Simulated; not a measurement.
Computed results, one entry a study.

**Vibrations at V_B-H3 in BP (F-43m)**

The cell holds 218 atoms: 107 B, 108 P and 3 H. Its edges and angles: a = 13.471 Å, b = 13.471 Å, c = 13.471 Å, α = 90.0°, β = 90.0°, γ = 90.0°. It derives from BP (space group F-43m). Nearest the centre at fractional (0.500, 0.500, 0.667): H217 at 0.88 Å, H216 at 0.88 Å, H218 at 0.88 Å, P118 at 2.00 Å, P109 at 2.14 Å, P117 at 2.14 Å, P112 at 2.14 Å, B184 at 3.19 Å.

- method: plane-wave PAW DFT, LDA; finite-displacement force constants among the atoms nearest to a defect, the others at rest
- program: unnamed code
- settings: cutoff 420 eV, 1×1×1 k-mesh, smearing width 0.01 eV, host energy dense -438.319 eV/atom, host miss at planned k 0.0128923 eV/atom, planned k 1x1x1 Gamma-centred, sites displaced 7, cell from the host's, relaxed in a run of its own
- cost: 1 run, 27 min in all on 4 threads of Arm Neoverse V2, shared host (the runs of this entry)
- notes: One k-point samples the zone, so gaps and level spacings can miss the band edges. Limits: harmonic modes at zero temperature, the far atoms held, one cell of 218 atoms sampled at the zone centre, and LDA’s own bond lengths, which move frequencies by a few per cent.
- atoms displaced: 7
- highest modes: 2341, 2081, 2075, 911 cm⁻¹
- highest mode lies on: 3 H atoms, share 0.98

The highest mode among the displaced atoms lies at 2341 cm⁻¹, with a share of 0.98 on 3 H atoms. More than 3 % above the host's highest zone-centre mode (835 cm⁻¹, from a linear-response run of the host's unit cell, which may be at another functional or a lower cutoff, so it is good to some per cent) lie 2341 cm⁻¹ (3 H atoms), 2081 cm⁻¹ (3 H atoms), 2075 cm⁻¹ (2 H atoms), 911 cm⁻¹ (2 H atoms), 910 cm⁻¹ (3 H atoms), 869 cm⁻¹ (3 H atoms). A mode above the host's spectrum can't spread into the crystal, and holding atoms can only lower the highest mode, so that one is local unless the host has higher modes off the zone centre.

[Hosts, paths, dates, database ids (printed as entryN), source tags and the programs' standing remarks are cut or masked in the printed files.]
